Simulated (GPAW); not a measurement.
**Screening of a field by InCl3 monolayer**

Wanted: the out-of-plane polarisability of InCl3 monolayer.

Calculated with GPAW 26.7.0; GPAW, PAW setups; layer in a repeated cell with vacuum, relaxation of atoms and in-plane cell, in the first sound run; inputs show where later runs differ.

This is a report of a sequence of runs, with most program output left out.

### 1. The starting structure

The cell holds 8 atoms: 6 Cl and 2 In. Cell: a = 6.052 Å, b = 6.052 Å, c = 16.759 Å, α = 90.0°, β = 90.0°, γ = 120.0°. Vacuum lies along c.

### 2. Relaxing the atoms

The atoms are relaxed first, since the surface dipole, and with it the work function, follows the positions of the outer layers.

File run.py:

```python
import json
import numpy as np
from ase import Atoms
from ase.filters import FrechetCellFilter
from ase.optimize import BFGS
from gpaw import GPAW, PW

slab = Atoms(
    ['Cl', 'Cl', 'Cl', 'In', 'In', 'Cl', 'Cl', 'Cl'],
    positions=[
        [3.87296, 0.00000, 7.00000],
        [-1.93648, 3.35408, 7.00000],
        [1.08927, 1.88667, 7.00000],
        [-0.00000, 3.49384, 8.37974],
        [3.02575, 1.74692, 8.37974],
        [2.17854, 0.00000, 9.75948],
        [-1.08927, 1.88667, 9.75948],
        [1.93648, 3.35408, 9.75948]],
    cell=[[6.0515, 0.0, 0.0], [-3.02575, 5.24075, 0.0], [0.0, 0.0, 16.7595]],
    pbc=[True, True, True])

slab.calc = GPAW(mode=PW(600), xc='PBE', kpts={'size': (6, 6, 1), 'gamma': True},
                 occupations={'name': 'fermi-dirac', 'width': 0.05}, nbands='160%',
                 convergence={'density': 1e-05}, maxiter=200,
                 symmetry={'tolerance': 1e-3}, txt='slab.txt')
result = {}
# The in-plane cell is free; stress needs a cell that repeats along all three vectors
path = []
opt = BFGS(FrechetCellFilter(slab, mask=[1, 1, 0, 0, 0, 1]), maxstep=0.2)
opt.attach(lambda: path.append((slab.get_potential_energy(), slab.positions.tolist(), slab.get_forces().tolist())))
result['relaxed'] = bool(opt.run(fmax=0.02, steps=45))
result['path'] = path
result['cell'] = slab.cell.tolist()
print('in-plane lattice', slab.cell.cellpar().round(4)[[0, 1, 5]])
energy = slab.get_potential_energy()
fermi = slab.calc.get_fermi_level()
v = slab.calc.get_electrostatic_potential().mean((0, 1)) - fermi
n = slab.calc.get_pseudo_density().mean((0, 1))
L = slab.cell[2, 2]
z = np.arange(len(v)) * L / len(v)
low, high = slab.positions[:, 2].min(), slab.positions[:, 2].max()
below, above = np.interp([low - 4.8, high + 4.8], z, v)
slopes = [np.interp(x, z, np.gradient(v, z)) for x in (low - 4.8, high + 4.8)]
eps = np.array([[slab.calc.get_eigenvalues(k, s) for k in range(len(slab.calc.get_ibz_k_points()))]
                for s in range(slab.calc.get_number_of_spins())]) - fermi
top, bottom = eps[eps < 0].max(), eps[eps > 0].min()
dipole = slab.get_dipole_moment()[2]
print(f'energy {energy:.4f} eV, Fermi level {fermi:.4f} eV, dipole {dipole:.5f} e A')
print(f'potential 4.8 A off the faces, from the Fermi level: lower {below:.4f} eV, upper {above:.4f} eV')
print(f'slope of the potential there: lower {slopes[0]:.5f}, upper {slopes[1]:.5f} eV/A')
print(f'nearest levels on the mesh: {top:.4f} and {bottom:.4f} eV')
print('magnetic moment', round(slab.get_magnetic_moment(), 3))
result.update(energy=energy, fermi=fermi, dipole=dipole, below=below, above=above, slopes=slopes, edges=[top, bottom],
              z=z.tolist(), v=v.tolist(), n=n.tolist(), positions=slab.positions.tolist(),
              forces=slab.get_forces(apply_constraint=False).tolist(), moments=slab.get_magnetic_moments().tolist())
json.dump(result, open('result.json', 'w'))
```

On the command line:

```bash
OMP_NUM_THREADS=1 OPENBLAS_NUM_THREADS=1 python run.py
```

Elapsed: 40 min, on 1 thread of Arm Neoverse V2, shared host; peak memory 0.89 GiB.

Numbers from this step:

| Item | Value |
| --- | --- |
| dipole along the normal | -5.05e-4 e·Å |
| levels nearest the Fermi level on the mesh | -1.863, 1.938 eV from the Fermi level |

The electrostatic potential energy of an electron (without an applied field's), less the Fermi level, planar mean by z:

z (Å), electrostatic potential energy of an electron (without an applied field's), less the Fermi level, planar mean (eV) and a bar from the least value:
```
      0.0        6.4 ##############################
      0.5        6.4 ##############################
      1.0        6.4 ##############################
      1.5        6.4 ##############################
      2.0        6.4 ##############################
      2.5        6.4 ##############################
      3.0        6.4 ##############################
      3.5        6.4 ##############################
      4.0        6.4 ##############################
      4.5        6.3 ##############################
      5.0        6.3 ##############################
      5.5        6.1 #############################
      6.0        4.7 ###########################
      6.5       -2.1 ###############
      7.0      -10.7 
      7.5       -1.8 ################
      8.0       -4.1 ############
      8.5       -7.0 #######
      9.0       -1.6 ################
      9.5       -5.5 #########
     10.0       -8.9 ###
     10.5        2.4 #######################
     11.0        5.6 #############################
     11.5        6.2 ##############################
     12.0        6.3 ##############################
     12.5        6.4 ##############################
     13.0        6.4 ##############################
     13.5        6.4 ##############################
     14.0        6.4 ##############################
     14.5        6.4 ##############################
     15.0        6.4 ##############################
     15.5        6.4 ##############################
     16.0        6.4 ##############################
     16.5        6.4 ##############################
```

Pseudo valence density, planar mean against z:

z (Å), pseudo valence density, planar mean (e/Å³) and a bar from the least value:
```
     0.00      0.000 
     0.52      0.000 
     0.87      0.000 
     1.40      0.000 
     1.75      0.000 
     2.27      0.000 
     2.62      0.000 
     3.14      0.000 
     3.67      0.000 
     4.02      0.000 
     4.54      0.001 
     4.89      0.002 
     5.41      0.014 #
     5.76      0.047 ##
     6.28      0.232 ###########
     6.81      0.364 #################
     7.16      0.407 ###################
     7.68      0.305 ##############
     8.03      0.437 #####################
     8.55      0.635 ##############################
     8.90      0.320 ###############
     9.43      0.397 ###################
     9.78      0.369 #################
    10.30      0.325 ###############
    10.82      0.084 ####
    11.17      0.026 #
    11.70      0.004 
    12.05      0.001 
    12.57      0.000 
    12.92      0.000 
    13.44      0.000 
    13.97      0.000 
    14.32      0.000 
    14.84      0.000 
    15.19      0.000 
    15.71      0.000 
    16.06      0.000 
    16.58      0.000
```

The relaxation lowered the energy of the cell by 1.86 eV (energies extrapolated to zero smearing; the optimiser's log prints free energies). The largest force left on a free atom is 0.0071 eV/Å.

### 3. The slab's potential

With the geometry fixed, the planar mean of the potential gives the vacuum level on each side.

This step: GPAW, PAW setups; slab in vacuum (GPAW 26.7.0).

The cell differs from the one that the last finished run ended in (c 16.759 → 16.925 Å).

File run.py:

```python
import json
import numpy as np
from ase import Atoms
from gpaw import GPAW, PW

slab = Atoms(
    ['Cl', 'Cl', 'Cl', 'In', 'In', 'Cl', 'Cl', 'Cl'],
    positions=[
        [4.18611, 0.00000, 7.00000],
        [-2.09305, 3.62527, 7.00000],
        [1.18871, 2.05890, 7.00000],
        [0.00000, 3.78946, 8.46242],
        [3.28176, 1.89473, 8.46242],
        [2.37741, -0.00000, 9.92485],
        [-1.18871, 2.05890, 9.92485],
        [2.09305, 3.62527, 9.92485]],
    cell=[[6.56352, 0.0, 0.0], [-3.28176, 5.68417, 0.0], [0.0, 0.0, 16.9248]],
    pbc=[True, True, False])

slab.calc = GPAW(mode=PW(400), xc='PBE', kpts={'size': (6, 6, 1), 'gamma': True},
                 occupations={'name': 'fermi-dirac', 'width': 0.05}, nbands='160%',
                 convergence={'density': 1e-05}, maxiter=200,
                 poissonsolver={'dipolelayer': 'xy'},
                 symmetry={'tolerance': 1e-3}, txt='slab.txt')
result = {}
energy = slab.get_potential_energy()
fermi = slab.calc.get_fermi_level()
v = slab.calc.get_electrostatic_potential().mean((0, 1)) - fermi
n = slab.calc.get_pseudo_density().mean((0, 1))
L = slab.cell[2, 2]
z = np.arange(len(v)) * L / len(v)
low, high = slab.positions[:, 2].min(), slab.positions[:, 2].max()
below, above = np.interp([low - 4.8, high + 4.8], z, v)
slopes = [np.interp(x, z, np.gradient(v, z)) for x in (low - 4.8, high + 4.8)]
eps = np.array([[slab.calc.get_eigenvalues(k, s) for k in range(len(slab.calc.get_ibz_k_points()))]
                for s in range(slab.calc.get_number_of_spins())]) - fermi
top, bottom = eps[eps < 0].max(), eps[eps > 0].min()
dipole = slab.get_dipole_moment()[2]
print(f'energy {energy:.4f} eV, Fermi level {fermi:.4f} eV, dipole {dipole:.5f} e A')
print(f'potential 4.8 A off the faces, from the Fermi level: lower {below:.4f} eV, upper {above:.4f} eV')
print(f'slope of the potential there: lower {slopes[0]:.5f}, upper {slopes[1]:.5f} eV/A')
print(f'nearest levels on the mesh: {top:.4f} and {bottom:.4f} eV')
print('magnetic moment', round(slab.get_magnetic_moment(), 3))
result.update(energy=energy, fermi=fermi, dipole=dipole, below=below, above=above, slopes=slopes, edges=[top, bottom],
              z=z.tolist(), v=v.tolist(), n=n.tolist(), positions=slab.positions.tolist(),
              forces=slab.get_forces(apply_constraint=False).tolist(), moments=slab.get_magnetic_moments().tolist())
json.dump(result, open('result.json', 'w'))
```

The job ended after 74 s (1 thread; peak memory 0.36 GiB).

This step gave:

```yaml
dipole_along_the_normal: 0.001487 e·Å
levels_nearest_the_fermi_level_on_the_mesh: -1.992, 1.805 eV from the Fermi level
upper_work_function: 6.224 eV
lower_work_function: 6.231 eV
upper_ionisation_energy: 8.216 eV
```

Electrostatic potential energy of an electron (without an applied field's), less the Fermi level, planar mean against z:

z (Å), electrostatic potential energy of an electron (without an applied field's), less the Fermi level, planar mean (eV) and a bar from the least value:
```
        0        6.2 ##############################
        1        6.2 ##############################
        2        6.2 ##############################
        3        6.2 ##############################
        4        6.2 ##############################
        5        6.2 ##############################
        6        5.0 ############################
        7      -11.2 
        8       -3.2 ##############
        9       -2.4 ###############
       10      -10.5 #
       11        5.3 ############################
       12        6.2 ##############################
       13        6.2 ##############################
       14        6.2 ##############################
       15        6.2 ##############################
       16        6.2 ##############################
```

The pseudo valence density, planar mean by z:

| z (Å) | pseudo valence density, planar mean (e/Å³) |
| --- | --- |
| 0.00 | 1.9e-6 |
| 0.63 | -1.7e-6 |
| 1.06 | -1.7e-6 |
| 1.69 | 1.9e-6 |
| 2.33 | -1.2e-6 |
| 2.96 | 4.5e-6 |
| 3.38 | 1.3e-5 |
| 4.02 | 9.6e-5 |
| 4.65 | 8.1e-4 |
| 5.29 | 0.00701 |
| 5.71 | 0.0302 |
| 6.35 | 0.221 |
| 6.98 | 0.359 |
| 7.40 | 0.400 |
| 8.04 | 0.373 |
| 8.67 | 0.593 |
| 9.31 | 0.338 |
| 9.73 | 0.399 |
| 10.37 | 0.332 |
| 11.00 | 0.0617 |
| 11.42 | 0.0145 |
| 12.06 | 0.00166 |
| 12.69 | 2.0e-4 |
| 13.33 | 2.2e-5 |
| 13.75 | 4.4e-6 |
| 14.39 | 2.5e-6 |
| 15.02 | -1.5e-6 |
| 15.66 | 1.9e-6 |
| 16.08 | 1.8e-6 |
| 16.71 | -1.7e-6 |

The layer is gapped, so the Fermi level lies somewhere inside the gap, set by smearing and numerics, and these work functions are no property of the material; the band edges below the vacuum level are. The potential is flat to 1.2e-4 eV/Å where it is read, so the vacuum is wide enough.

### 4. In a field

A uniform field along the normal polarises the slab; the atoms stay fixed, so this is the electronic response alone.

run.py: that of step 3 with these lines changed.

```diff
@@ -4,2 +4,3 @@
 from gpaw import GPAW, PW
+from gpaw.external import ConstantElectricField
 
@@ -23,2 +24,3 @@
                  poissonsolver={'dipolelayer': 'xy'},
+                 external=ConstantElectricField(-0.2, [0, 0, 1]),
                  symmetry={'tolerance': 1e-3}, txt='slab.txt')
```

The job ended after 3 min (1 thread; peak memory 0.56 GiB).

Numbers from this step:

- dipole along the normal: -0.1642 e·Å
- levels nearest the Fermi level on the mesh: -1.936, 1.847 eV from the Fermi level
- potential below the slab, the applied field's own ramp left out: 5.875 eV from the Fermi level
- potential above the slab, the applied field's own ramp left out: 6.672 eV from the Fermi level

Electrostatic potential energy of an electron (without an applied field's), less the Fermi level, planar mean against z:

z (Å), electrostatic potential energy of an electron (without an applied field's), less the Fermi level, planar mean (eV) and a bar from the least value:
```
      0.0        6.3 #############################
      0.5        5.9 #############################
      1.0        5.9 #############################
      1.5        5.9 #############################
      2.0        5.9 #############################
      2.5        5.9 #############################
      3.0        5.9 #############################
      3.5        5.9 #############################
      4.0        5.9 #############################
      4.5        5.9 #############################
      5.0        5.8 #############################
      5.5        5.7 ############################
      6.0        4.7 ###########################
      6.5       -0.6 ##################
      7.0      -11.4 
      7.5       -2.9 ##############
      8.0       -3.2 ##############
      8.5       -7.5 ######
      9.0       -2.3 ###############
      9.5       -3.8 #############
     10.0      -10.2 ##
     10.5        1.4 #####################
     11.0        5.7 ############################
     11.5        6.5 ##############################
     12.0        6.6 ##############################
     12.5        6.7 ##############################
     13.0        6.7 ##############################
     13.5        6.7 ##############################
     14.0        6.7 ##############################
     14.5        6.7 ##############################
     15.0        6.7 ##############################
     15.5        6.7 ##############################
     16.0        6.7 ##############################
     16.5        6.7 ##############################
```

Force by atom:

| atom | x (eV/Å) | y (eV/Å) | z (eV/Å) | size |
| --- | --- | --- | --- | --- |
| Cl1 | -0.007 | 0.000 | 0.041 | 0.041 |
| Cl2 | 0.003 | -0.006 | 0.041 | 0.041 |
| Cl3 | 0.003 | 0.006 | 0.041 | 0.041 |
| In4 | 0.000 | 0.000 | -0.155 | 0.155 |
| In5 | 0.000 | 0.000 | -0.155 | 0.155 |
| Cl6 | -0.025 | 0.000 | 0.062 | 0.067 |
| Cl7 | 0.012 | -0.021 | 0.062 | 0.067 |
| Cl8 | 0.012 | 0.021 | 0.062 | 0.067 |

The dipole is now -0.164 e Å, against 0.0015 in the run without a field.

### 5. In a field

run.py: that of step 4 with these lines changed.

```diff
@@ -24,3 +24,3 @@
                  poissonsolver={'dipolelayer': 'xy'},
-                 external=ConstantElectricField(-0.2, [0, 0, 1]),
+                 external=ConstantElectricField(-0.1, [0, 0, 1]),
                  symmetry={'tolerance': 1e-3}, txt='slab.txt')
```

The job ended after 3.1 min (1 thread; peak memory 0.56 GiB).

This step gave:

```
dipole along the normal                                         : -0.08209 e·Å
levels nearest the Fermi level on the mesh                      : -1.883, 1.910 eV from the Fermi level
potential below the slab, the applied field's own ramp left out : 6.135 eV from the Fermi level
potential above the slab, the applied field's own ramp left out : 6.534 eV from the Fermi level
```

The electrostatic potential energy of an electron (without an applied field's), less the Fermi level, planar mean by z:

```
z (Å)  electrostatic potential energy of an electron (without an applied field's), less the Fermi level, planar mean (eV)
  0.0                                                                                                                6.33
  0.5                                                                                                                6.14
  1.0                                                                                                                6.14
  1.5                                                                                                                6.14
  2.0                                                                                                                6.14
  2.5                                                                                                                6.14
  3.0                                                                                                                6.14
  3.5                                                                                                                6.14
  4.0                                                                                                                6.13
  4.5                                                                                                                6.13
  5.0                                                                                                                6.09
  5.5                                                                                                                5.92
  6.0                                                                                                                4.89
  6.5                                                                                                              -0.424
  7.0                                                                                                               -11.2
  7.5                                                                                                               -2.81
  8.0                                                                                                               -3.15
  8.5                                                                                                               -7.41
  9.0                                                                                                               -2.27
  9.5                                                                                                               -3.85
 10.0                                                                                                               -10.3
 10.5                                                                                                                1.29
 11.0                                                                                                                5.55
 11.5                                                                                                                6.35
 12.0                                                                                                                6.50
 12.5                                                                                                                6.53
 13.0                                                                                                                6.53
 13.5                                                                                                                6.53
 14.0                                                                                                                6.53
 14.5                                                                                                                6.53
 15.0                                                                                                                6.53
 15.5                                                                                                                6.53
 16.0                                                                                                                6.53
 16.5                                                                                                                6.53
```

Force by atom:

```csv
atom,x (eV/Å),y (eV/Å),z (eV/Å),size
Cl1,0.0006,0.0001,0.0162,0.0162
Cl2,-0.0003,0.0005,0.0162,0.0162
Cl3,-0.0003,-0.0005,0.0162,0.0162
In4,0.0000,-0.0001,-0.0772,0.0772
In5,0.0000,0.0000,-0.0772,0.0772
Cl6,-0.0162,0.0000,0.0354,0.0390
Cl7,0.0081,-0.0140,0.0354,0.0389
Cl8,0.0081,0.0141,0.0355,0.0390
```

The dipole is now -0.0821 e Å, against 0.0015 in the run without a field.

### 6. Field on

run.py: that of step 5 with these lines changed.

```diff
@@ -24,3 +24,3 @@
                  poissonsolver={'dipolelayer': 'xy'},
-                 external=ConstantElectricField(-0.1, [0, 0, 1]),
+                 external=ConstantElectricField(-0.05, [0, 0, 1]),
                  symmetry={'tolerance': 1e-3}, txt='slab.txt')
```

Run time: 3 min. Hardware: 1 thread; peak memory 0.56 GiB.

(Continued in part 2 of 2.)

[Logs are printed without paths, hosts, clocks, repeated set-up lines and the standing remarks that a program may print on its own settings, such as how far it seeks lower states.]

[Hosts, paths, dates, database ids (printed as entryN), source tags and the programs' standing remarks are cut or masked in the printed files.]
